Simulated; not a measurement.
## Simulated STM of Rh(100)-c(2x2)-Sb, hollow site

Wanted: filled- and empty-state images of Rh(100)-c(2x2)-Sb, hollow site.

Method: plane-wave DFT, PBE-D3(BJ), built-in PAW, in the first sound run; inputs show where later runs differ.

**1. Set-up**

The cell holds 9 atoms: 8 Rh and 1 Sb. Cell: a = 3.800 Å, b = 3.800 Å, c = 24.845 Å, α = 90.0°, β = 90.0°, γ = 90.0°. Vacuum lies along c.

**2. Relaxation**

The structure is relaxed first, because levels and dipoles at a surface follow the positions of the outer atoms.

File input.yaml:

```yaml
crystal:
  lattice:
    - [3.8, 0.0, 0.0]
    - [0.0, 3.8, 0.0]
    - [0.0, 0.0, 24.8452142084]
  atoms:
    - { symbol: Rh, position: [0.0, 0.5, 0.3421182015] }
    - { symbol: Rh, position: [0.5, 0.0, 0.3421182015] }
    - { symbol: Rh, position: [0.0, 0.0, 0.4185916818] }
    - { symbol: Rh, position: [0.5, 0.5, 0.4185916818] }
    - { symbol: Rh, position: [0.0, 0.5, 0.4950651621] }
    - { symbol: Rh, position: [0.5, 0.0, 0.4950651621] }
    - { symbol: Rh, position: [0.0, 0.0, 0.5715386424] }
    - { symbol: Rh, position: [0.5, 0.5, 0.5715386424] }
    - { symbol: Sb, position: [0.5, 0.0, 0.6578817985] }
kpoints:
  mp_grid: { grid: [7, 7, 1] }
hamiltonian:
  xc: pbe
  dispersion: d3bj
scf:
  occupations: { method: fermi_dirac, width: 0.1 }
  convergence: { dr2_threshold: 1.0e-08 }
efield:
  axis: 3
  dipole_correction: true
  ramp_position: 0.97
  ramp_width: 0.06
relax:
  f_tol: 0.015
  max_steps: 90
  constraints: [{ sites: [0, 1, 2, 3] }]
output:
  write_potential: true
  write_density: true
  volumetric_format: npy
```

The run is started by

```sh
> dft run input.yaml --threads 4 --pin off --max-ram 6144MiB --backend cpu --events-out ev --progress --plain --runs-dir out
```

Numbers of over 12 decimals in the logs are rounded to 6 here.

Output:

```text
Engine: dft, x86_64-unknown-linux-gnu
Pseudopotentials: kind: paw
Pseudopotential: Rh, paw, valence charge 17, recommended cutoff 420 eV (normal), Rh.paw
Pseudopotential: Sb, paw, valence charge 15, recommended cutoff 420 eV (normal), Sb.paw
Functional definition: PBE
  parameter kappa = 0.804
  parameter beta = 0.066725
  exchange = pbe_x(kappa = kappa, mu = beta*pi^2/3)
  correlation = pbe_c(beta = beta)
Crystal: 9 atoms, lattice volume = 358.765 Å³
Basis set: ecut = 420 eV, 6979 PW (Γ), exchange–correlation on 54×54×360 points (8 copies of the dense FFT grid, shifted against one another)
Bands: 91, of which v1, the nominal top of the filled ones, is band 76 counted from 1 (75 counted from 0)
Symmetry: 8 space group operations
Space group: P4mm (ITA 99), of the structure as read, at distance tolerance 7.1e-5 Å
k-points: 10 of 49
Non-local potential: Rh, projectors of the file, l = 0: 3, l = 1: 2, l = 2: 2, l = 3: 1
Non-local potential: Sb, projectors of the file, l = 0: 2, l = 1: 2, l = 2: 2, l = 3: 2
PAW form: soft (Blöchl's): semilocal exchange-correlation on the pseudo side does not see the compensation charge
PAW one-centre angular grid: Rh, 590 points (default); XC on 64 Gauss nodes
PAW one-centre angular grid: Sb, 590 points (default); XC on 64 Gauss nodes
Initial density: superposition of atomic densities (neutral atoms: chi_scale 0, normalization atom), corrected by the library's trained network
Initial wavefunctions: pseudopotential atomic-orbital guess
Functional: x = pbe(κ = 0.804, μ = 0.219515), c = pbe(β = 0.066725)
SCF iter   1: F=—  HF=-57709.829721 eV  |F-HF|=—  |Δ(HF+E_count)|=         —  Δρ=9.09e-3  dr2=4.38e0  ethr=1.77e-3  p=0.102 e·Å  D=5.15e-2 V/Å  ΔV_dip=-1.28 eV  dr2_dipole=1.60e0  V_vac-E_F(+/−)=3.53/4.81 eV  ⟨swp⟩=8.1  Hψ=3967  notcnv=0  defer=12
efield: sawtooth ramp at fractional position 0.9700 (set: `efield.ramp_position`, or a place that a band, a saddle search or an elastic batch's reference lends), width 0.0600; the density the first Hamiltonian is built on has a dipole p = 0.102 e·Å; the dipole correction subtracts the counter field D = 5.15e-2 V/Å, which shifts the + side's vacuum level by -1.28 eV against the − side's; the planar-averaged density in the ramp window peaks in size at 8.4e-6 e/Å³
preconditioner: auto → LDOS  [metal: Δε(μ)=0.031 eV  Ē_g=5.412 eV  σ=0.100 eV  W_gap=0.08  n_scr=82 (ndim 8)  ℏωp=17.2 eV  f_vac=0.560  D(μ)=11.50/eV (n_scr^D=90)  β→1.0]
SCF iter   2: F=—  HF=-57709.732778 eV  |F-HF|=—  |Δ(HF+E_count)|=   9.69e-2  Δρ=4.69e-3  dr2=4.11e-1  ethr=1.77e-3  p=0.049 e·Å  D=2.47e-2 V/Å  ΔV_dip=-0.61 eV  dr2_dipole=1.17e-1  V_vac-E_F(+/−)=4.48/5.09 eV  ⟨swp⟩=2.4  Hψ=1122  notcnv=0  defer=18
SCF iter   3: F=—  HF=-57709.711825 eV  |F-HF|=—  |Δ(HF+E_count)|=   2.10e-2  Δρ=1.14e-3  dr2=2.05e-2  ethr=2.72e-4  p=0.060 e·Å  D=3.03e-2 V/Å  ΔV_dip=-0.75 eV  dr2_dipole=3.44e-3  V_vac-E_F(+/−)=4.28/5.03 eV  ⟨swp⟩=2.0  Hψ=1021  notcnv=0  defer=18
SCF iter   4: F=—  HF=-57709.711077 eV  |F-HF|=—  |Δ(HF+E_count)|=   7.47e-4  Δρ=2.84e-4  dr2=6.70e-4  ethr=1.36e-5  p=0.062 e·Å  D=3.14e-2 V/Å  ΔV_dip=-0.78 eV  dr2_dipole=6.96e-5  V_vac-E_F(+/−)=4.29/5.07 eV  ⟨swp⟩=2.0  Hψ=1215  notcnv=0  defer=18
SCF iter   5: F=—  HF=-57709.711247 eV  |F-HF|=—  |Δ(HF+E_count)|=   1.70e-4  Δρ=8.81e-5  dr2=4.60e-5  ethr=4.43e-7  p=0.062 e·Å  D=3.13e-2 V/Å  ΔV_dip=-0.78 eV  dr2_dipole=3.07e-7  V_vac-E_F(+/−)=4.30/5.08 eV  ⟨swp⟩=2.9  Hψ=1658  notcnv=0  defer=18
SCF iter   6: F=—  HF=-57709.711274 eV  |F-HF|=—  |Δ(HF+E_count)|=   2.71e-5  Δρ=3.16e-5  dr2=4.94e-6  ethr=3.04e-8  p=0.062 e·Å  D=3.14e-2 V/Å  ΔV_dip=-0.78 eV  dr2_dipole=5.83e-8  V_vac-E_F(+/−)=4.30/5.08 eV  ⟨swp⟩=2.2  Hψ=1401  notcnv=0  defer=18
SCF iter   7: F=—  HF=-57709.710311 eV  |F-HF|=—  |Δ(HF+E_count)|=   9.64e-4  Δρ=1.22e-5  dr2=1.24e-6  ethr=3.27e-9  p=0.062 e·Å  D=3.15e-2 V/Å  ΔV_dip=-0.78 eV  dr2_dipole=5.89e-10  V_vac-E_F(+/−)=4.30/5.08 eV  ⟨swp⟩=2.9  Hψ=1821  notcnv=0  defer=18
SCF iter   8: F=—  HF=-57709.710311 eV  |F-HF|=—  |Δ(HF+E_count)|=   4.35e-7  Δρ=4.95e-6  dr2=1.32e-7  ethr=8.21e-10  p=0.063 e·Å  D=3.15e-2 V/Å  ΔV_dip=-0.78 eV  dr2_dipole=1.03e-10  V_vac-E_F(+/−)=4.30/5.09 eV  ⟨swp⟩=2.3  Hψ=1317  notcnv=0  defer=18
SCF iter   9: F=—  HF=-57709.710311 eV  |F-HF|=—  |Δ(HF+E_count)|=   1.99e-7  Δρ=1.85e-6  dr2=1.81e-8  ethr=8.71e-11  p=0.063 e·Å  D=3.16e-2 V/Å  ΔV_dip=-0.78 eV  dr2_dipole=4.05e-10  V_vac-E_F(+/−)=4.30/5.09 eV  ⟨swp⟩=2.5  Hψ=1331  notcnv=0  defer=18
SCF iter  10: F=-57709.710311 eV  HF=-57709.710311 eV  |F-HF|=1.18e-8  |Δ(HF+E_count)|=   1.04e-7  Δρ=4.89e-7  dr2=1.18e-9  ethr=6.62e-12  p=0.063 e·Å  D=3.16e-2 V/Å  ΔV_dip=-0.78 eV  dr2_dipole=4.43e-11  V_vac-E_F(+/−)=4.30/5.09 eV  ⟨swp⟩=9.5  Hψ=6104  notcnv=0
SCF 1 converged in 10 iterations: F = -57709.710311 eV  dr2 = 1.18e-9
  greatest PAW one-centre occupation: 1.000 electrons in one spin orbital (limit 2), on the Rh atom at site 4 (counted from 0), in its partial waves of l = 0
relax step   1: F+E_penalty+E_count = -57709.71031138 eV  Δ(F+E_penalty+E_count) = +0.000e0 eV  max|allowed force component| = 2.360e0 eV/Å  Δτ_max = 0.0000 Å  (10 SCF iters, accepted)
Initial density: handed on by an earlier stage of this run
Initial wavefunctions: those handed on with the density
iter 1 solved again at ethr=7.09e-4 eV; its pass at ethr=3.10e-3 eV (dr2=1.07e0 eV) is discarded
SCF iter   1: F=—  HF=-57710.115336 eV  |F-HF|=—  |Δ(HF+E_count)|=         —  Δρ=6.55e-3  dr2=1.22e0  ethr=7.09e-4  p=0.063 e·Å  D=3.16e-2 V/Å  ΔV_dip=-0.78 eV  dr2_dipole=4.53e-1  V_vac-E_F(+/−)=4.33/5.11 eV  ⟨swp⟩=1.0  Hψ=3053  notcnv=0  defer=19
efield: sawtooth ramp at fractional position 0.9700 (set: `efield.ramp_position`, or a place that a band, a saddle search or an elastic batch's reference lends), width 0.0600; the density the first Hamiltonian is built on has a dipole p = 0.063 e·Å; the dipole correction subtracts the counter field D = 3.16e-2 V/Å, which shifts the + side's vacuum level by -0.78 eV against the − side's; the planar-averaged density in the ramp window peaks in size at 9.4e-7 e/Å³
eigensolver tolerance schedule calibrated: the retry pair's looser diagonalisation under-reported the residual by θ = 0.12 (0.19/decade); ethr = c·dr2/N_el runs at the constant in force after the calibration composes with the one it found (an armed cap, an earlier calibration), c = 2.6e-2
preconditioner: auto → LDOS  [metal: Δε(μ)=0.024 eV  Ē_g=5.655 eV  σ=0.100 eV  W_gap=0.06  n_scr=82 (ndim 8)  ℏωp=17.2 eV  f_vac=0.567  D(μ)=11.07/eV (n_scr^D=82)  β→1.0]
[...]
SCF iter   5: F=—  HF=-57710.120736 eV  |F-HF|=—  |Δ(HF+E_count)|=   5.34e-5  Δρ=6.37e-5  dr2=2.09e-5  ethr=2.45e-7  p=0.046 e·Å  D=2.32e-2 V/Å  ΔV_dip=-0.58 eV  dr2_dipole=2.12e-6  V_vac-E_F(+/−)=4.47/5.05 eV  ⟨swp⟩=2.5  Hψ=1385  notcnv=0  defer=16
SCF iter   6: F=—  HF=-57710.120725 eV  |F-HF|=—  |Δ(HF+E_count)|=   1.15e-5  Δρ=2.27e-5  dr2=7.17e-6  ethr=1.39e-8  p=0.046 e·Å  D=2.32e-2 V/Å  ΔV_dip=-0.58 eV  dr2_dipole=1.96e-6  V_vac-E_F(+/−)=4.47/5.05 eV  ⟨swp⟩=2.2  Hψ=1502  notcnv=0  defer=16
SCF iter   7: F=—  HF=-57710.119765 eV  |F-HF|=—  |Δ(HF+E_count)|=   9.60e-4  Δρ=6.30e-6  dr2=1.72e-7  ethr=4.75e-9  p=0.046 e·Å  D=2.32e-2 V/Å  ΔV_dip=-0.58 eV  dr2_dipole=2.36e-8  V_vac-E_F(+/−)=4.47/5.05 eV  ⟨swp⟩=2.0  Hψ=1196  notcnv=0  defer=18
SCF iter   8: F=—  HF=-57710.119765 eV  |F-HF|=—  |Δ(HF+E_count)|=   3.41e-7  Δρ=2.43e-6  dr2=2.29e-8  ethr=1.14e-10  p=0.046 e·Å  D=2.32e-2 V/Å  ΔV_dip=-0.58 eV  dr2_dipole=2.34e-9  V_vac-E_F(+/−)=4.47/5.05 eV  ⟨swp⟩=2.8  Hψ=1841  notcnv=0  defer=18
SCF iter   9: F=-57710.119765 eV  HF=-57710.119765 eV  |F-HF|=1.39e-8  |Δ(HF+E_count)|=   1.11e-7  Δρ=6.65e-7  dr2=2.61e-9  ethr=6.62e-12  p=0.046 e·Å  D=2.32e-2 V/Å  ΔV_dip=-0.58 eV  dr2_dipole=3.31e-10  V_vac-E_F(+/−)=4.47/5.05 eV  ⟨swp⟩=9.9  Hψ=6350  notcnv=0
SCF 3 converged in 9 iterations: F = -57710.119765 eV  dr2 = 2.61e-9
relax step   3: F+E_penalty+E_count = -57710.11976532 eV  Δ(F+E_penalty+E_count) = -2.911e-2 eV  max|allowed force component| = 4.302e-1 eV/Å  Δτ_max = 0.1773 Å  (9 SCF iters, accepted)
[...]
relax step   4: F+E_penalty+E_count = -57710.13165976 eV  Δ(F+E_penalty+E_count) = -1.189e-2 eV  max|allowed force component| = 2.230e-2 eV/Å  Δτ_max = 0.0617 Å  (8 SCF iters, accepted)
SCF iter   1: F=—  HF=-57710.132673 eV  |F-HF|=—  |Δ(HF+E_count)|=         —  Δρ=1.12e-4  dr2=1.21e-4  ethr=1.72e-7  p=0.048 e·Å  D=2.42e-2 V/Å  ΔV_dip=-0.60 eV  dr2_dipole=4.17e-5  V_vac-E_F(+/−)=4.45/5.05 eV  ⟨swp⟩=3.1  Hψ=1662  notcnv=0  defer=18
efield: sawtooth ramp at fractional position 0.9700 (set: `efield.ramp_position`, or a place that a band, a saddle search or an elastic batch's reference lends), width 0.0600; the density the first Hamiltonian is built on has a dipole p = 0.048 e·Å; the dipole correction subtracts the counter field D = 2.42e-2 V/Å, which shifts the + side's vacuum level by -0.60 eV against the − side's; the planar-averaged density in the ramp window peaks in size at 1.7e-6 e/Å³
preconditioner: auto → LDOS  [metal: Δε(μ)=0.026 eV  Ē_g=5.740 eV  σ=0.100 eV  W_gap=0.06  n_scr=82 (ndim 8)  ℏωp=17.2 eV  f_vac=0.572  D(μ)=10.78/eV (n_scr^D=70)  β→1.0]
SCF iter   2: F=—  HF=-57710.132680 eV  |F-HF|=—  |Δ(HF+E_count)|=   6.88e-6  Δρ=4.65e-5  dr2=1.24e-5  ethr=8.05e-8  p=0.048 e·Å  D=2.43e-2 V/Å  ΔV_dip=-0.60 eV  dr2_dipole=3.64e-6  V_vac-E_F(+/−)=4.45/5.06 eV  ⟨swp⟩=2.0  Hψ=1254  notcnv=0  defer=18
SCF iter   3: F=—  HF=-57710.131705 eV  |F-HF|=—  |Δ(HF+E_count)|=   9.76e-4  Δρ=1.62e-5  dr2=2.57e-6  ethr=8.22e-9  p=0.048 e·Å  D=2.42e-2 V/Å  ΔV_dip=-0.60 eV  dr2_dipole=2.18e-7  V_vac-E_F(+/−)=4.45/5.06 eV  ⟨swp⟩=2.1  Hψ=1411  notcnv=0  defer=18
SCF iter   4: F=—  HF=-57710.131705 eV  |F-HF|=—  |Δ(HF+E_count)|=   5.55e-8  Δρ=3.82e-6  dr2=9.68e-8  ethr=1.70e-9  p=0.048 e·Å  D=2.42e-2 V/Å  ΔV_dip=-0.60 eV  dr2_dipole=8.64e-9  V_vac-E_F(+/−)=4.45/5.06 eV  ⟨swp⟩=2.6  Hψ=1450  notcnv=0  defer=18
SCF iter   5: F=-57710.131705 eV  HF=-57710.131705 eV  |F-HF|=4.63e-8  |Δ(HF+E_count)|=   5.05e-8  Δρ=1.09e-6  dr2=7.20e-9  ethr=6.62e-12  p=0.048 e·Å  D=2.42e-2 V/Å  ΔV_dip=-0.60 eV  dr2_dipole=2.78e-10  V_vac-E_F(+/−)=4.45/5.06 eV  ⟨swp⟩=10.8  Hψ=6894  notcnv=0
SCF 5 converged in 5 iterations: F = -57710.131705 eV  dr2 = 7.20e-9
relax step   5: F+E_penalty+E_count = -57710.13170466 eV  Δ(F+E_penalty+E_count) = -4.490e-5 eV  max|allowed force component| = 9.869e-4 eV/Å  Δτ_max = 0.0023 Å  (5 SCF iters, accepted)
NSCF: frozen V_eff on 10 k-points
the band table was solved once a step of the walk had ended and its energy, with any forces and stress, was formed, with the checks that follow a solve (4786 applications of the Hamiltonian). They found nothing against the state; the energy, forces and stress were not computed again (output.eigenvalues in the input reference)
WARN: The input density's exchange-correlation potential varies sharply where the density is thin. Do not read a vacuum level from v_tot or v_xc, or from such a field of the output density. On a cell that repeats whose density bears no net charge and no dipole along the vacuum's axis use v_es (v_loc + v_h of the components); under efield.dipole_correction with no amplitude use v_es + v_field, which holds any external [...]
SCF converged after 5 iterations
Free energy (F): -57710.131705 eV
Harris-Foulkes:  -57710.131705 eV  (|F-HF|=4.63e-8)
Internal energy: -57709.756609 eV  (E = F + TS)
E sigma→0 (E₀):  -57709.944157 eV
Entropy (-TS):   -0.375096 eV (-41.677 meV/atom)
Fermi energy:    4.749206 eV
Dipole field:    D = 0.024265 V/Å  (p = 0.048110 e·Å, saw-weighted, corrected)
Work function:   Φ+ = 4.4526 eV   Φ− = 5.0555 eV
Levels:          The Fermi level and band energies are counted from a zero that moves with the ramp; work functions are not
--- Per-component energies (eV) ---
  E_band       = -3286.038457
  E_kinetic    = 4793.262747
  E_local      = -268199.913889  (includes V_loc(G=0)·N_el)
  E_nonlocal   = 3205.888189
  E_hartree    = 130950.682305
  E_xc         = -1910.290229
  E_vxc        = -2320.055201  (∫ρ·V_xc dr)
  E_paw        = -33274.155884  (= ΣΔE_a)
  E_vpaw       = -2668.813668  (= ΣTr[D̂ρ^β])
  E_aug_tail   = 0.006822  (compensation charges beyond the density's cutoff)
  E_efield     = 0.000584  (sawtooth field / dipole correction)
  E_vefield    = 2.231789  (∫n·V_field dr)
  E_ewald      = 106729.132956
  E_disp       = -4.370209  (pairwise vdW)
  E_smearing   = -0.375096  (= −TS)
  E_closure    = -0.000000  (closes the sum)
  Σ components = -57710.131705   (vs F -57710.131705, Δ=0.00e0)
--- Forces (eV/Å), atoms counted from 1 ---
  atom   1  Rh     0.00000000    -0.00000000     0.35395449
  atom   2  Rh     0.00000000    -0.00000000     0.49210015
  atom   3  Rh    -0.00000000    -0.00000000    -0.42289795
  atom   4  Rh    -0.00000000    -0.00000000    -0.42289795
  atom   5  Rh     0.00000000    -0.00000000     0.00098690
  atom   6  Rh    -0.00000000     0.00000000    -0.00015935
  atom   7  Rh    -0.00000000     0.00000000    -0.00076089
  atom   8  Rh     0.00000000    -0.00000000    -0.00076089
  atom   9  Sb     0.00000000     0.00000000     0.00040529
  max |Σ_I F_I| component: 3.02e-5 eV/Å
--- Band table (eV; the first three rows and the last of 10) ---
  k-point 0: bands = [... 72 lower, 4.8256, 5.0410, 5.1729, 5.3545, 5.4011, 5.4011, 5.7338, 5.7416, ... 11 higher]
  k-point 1: bands = [... 72 lower, 4.6939, 4.8978, 5.0410, 5.0477, 5.1642, 5.3750, 5.4414, 5.6044, ... 11 higher]
  k-point 2: bands = [... 72 lower, 4.2579, 4.3867, 4.5308, 4.6961, 4.7272, 4.9139, 5.0111, 5.3446, ... 11 higher]
  k-point 9: bands = [... 72 lower, 4.4952, 4.6014, 4.6586, 4.8999, 5.0421, 5.0476, 5.2148, 5.3751, ... 11 higher]
--- Relaxed structure (5 steps of the walk, 5 accepted, 0 SCFs on fresh bases) ---
  F+E_penalty+E_count = -57710.13170466 eV   max|allowed force component| = 9.869e-4 eV/Å
  atoms:
    - { symbol: Rh, position: [0.0, 0.500000, 0.342118] }
    - { symbol: Rh, position: [0.500000, 0.0, 0.342118] }
    - { symbol: Rh, position: [0.0, 0.0, 0.4185916818] }
    - { symbol: Rh, position: [0.500000, 0.500000, 0.4185916818] }
    - { symbol: Rh, position: [1.4269017603859287e-18, 0.500000, 0.496188] }
    - { symbol: Rh, position: [0.500000, 0, 0.493740] }
    - { symbol: Rh, position: [-2.717905874863866e-19, 0, 0.571325] }
    - { symbol: Rh, position: [0.500000, 0.500000, 0.571325] }
    - { symbol: Sb, position: [0.500000, 0, 0.645474] }
```

Run time: 28 s. Hardware: 4 threads of Intel Xeon Platinum 8488C (Sapphire Rapids), shared host; peak memory 1.1 GiB; 1.8 min of CPU time.

Relaxation path:

```csv
step,energy less that of the first step (eV),largest force component (eV/Å)
1,0.0000,2.3600
2,-0.3803,0.6627
3,-0.4095,0.4302
4,-0.4213,0.0223
5,-0.4214,0.0010
```

The run keeps the 8 symmetry operations that it works with, so distortions that break them were not tested.

The atoms that moved most (Å):

```csv
atom,dx,dy,dz,length
Sb9,0.000,0.000,-0.308,0.308
Rh6,0.000,0.000,-0.033,0.033
Rh5,0.000,0.000,0.028,0.028
Rh8,0.000,0.000,-0.005,0.005
Rh7,0.000,0.000,-0.005,0.005
```

Numbers from this step:

```
energy at zero smearing        : -57709.9442 eV
work function, upper face      : 4.453 eV
work function, lower face      : 5.056 eV
dipole along the normal        : 0.04811 e·Å
step between the vacuum levels : -0.6029 eV
```

The relaxation took 5 steps and lowered the energy by 0.42 eV; the largest force on the free atoms ends at 9.9e-4 eV/Å.

The work function of the upper face is 4.45 eV.

(Continued in part 2 of 4.)

[Logs are printed without paths, hosts, clocks, repeated set-up lines and the standing remarks that a program may print on its own settings, such as how far it seeks lower states.]

[Hosts, paths, dates, database ids (printed as entryN), source tags and the programs' standing remarks are cut or masked in the printed files.]
